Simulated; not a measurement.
# Calculated records

```
! title: Is BaB2 in the AlB2 type a stable metal?
! method: DFT PBE, scalar-relativistic, plane waves, PAW; PAW set soft_1
! program: unnamed code
! settings of one run: cutoff 420 eV, 9×9×4 k-mesh, Methfessel-Paxton occupations, smearing width 0.2 eV, 3×3×2 q-mesh, PAW set soft 1
! cost: 6 runs, 60 s in all on 4 threads of AMD EPYC 7B13 (Zen 3), shared host (the runs of this entry)
! notes: The structure was built from a prototype and need not be the compound’s stable phase. The program’s warnings: eigensolver not converged, phonon interpolation lacks quadrupole term and vibrations at or below zero. The structure is a hand-built model. The structure was built by hand as an ordered model, and its stability against other phases was not tested.
! phonon run of the rows without a label of their own: PBE, q 3×3×2, k 9×9×4
! softest mode on the q mesh: -436 cm⁻¹ at q = (0, 0, 0)
! highest frequency, solved or plainly interpolated: 624 cm⁻¹
CELL_PARAMETERS angstrom
3.27696 0.00000 0.00000
-1.63848 2.83793 0.00000
0.00000 0.00000 4.92704
ATOMIC_POSITIONS crystal
Ba 0.00000 0.00000 0.00000
B 0.33333 0.66667 0.50000
B 0.66667 0.33333 0.50000
```

[Logs are printed without paths, hosts, clocks, repeated set-up lines and the standing remarks that a program may print on its own settings, such as how far it seeks lower states.]

[Hosts, paths, dates, database ids (printed as entryN), source tags and the programs' standing remarks are cut or masked in the printed files.]
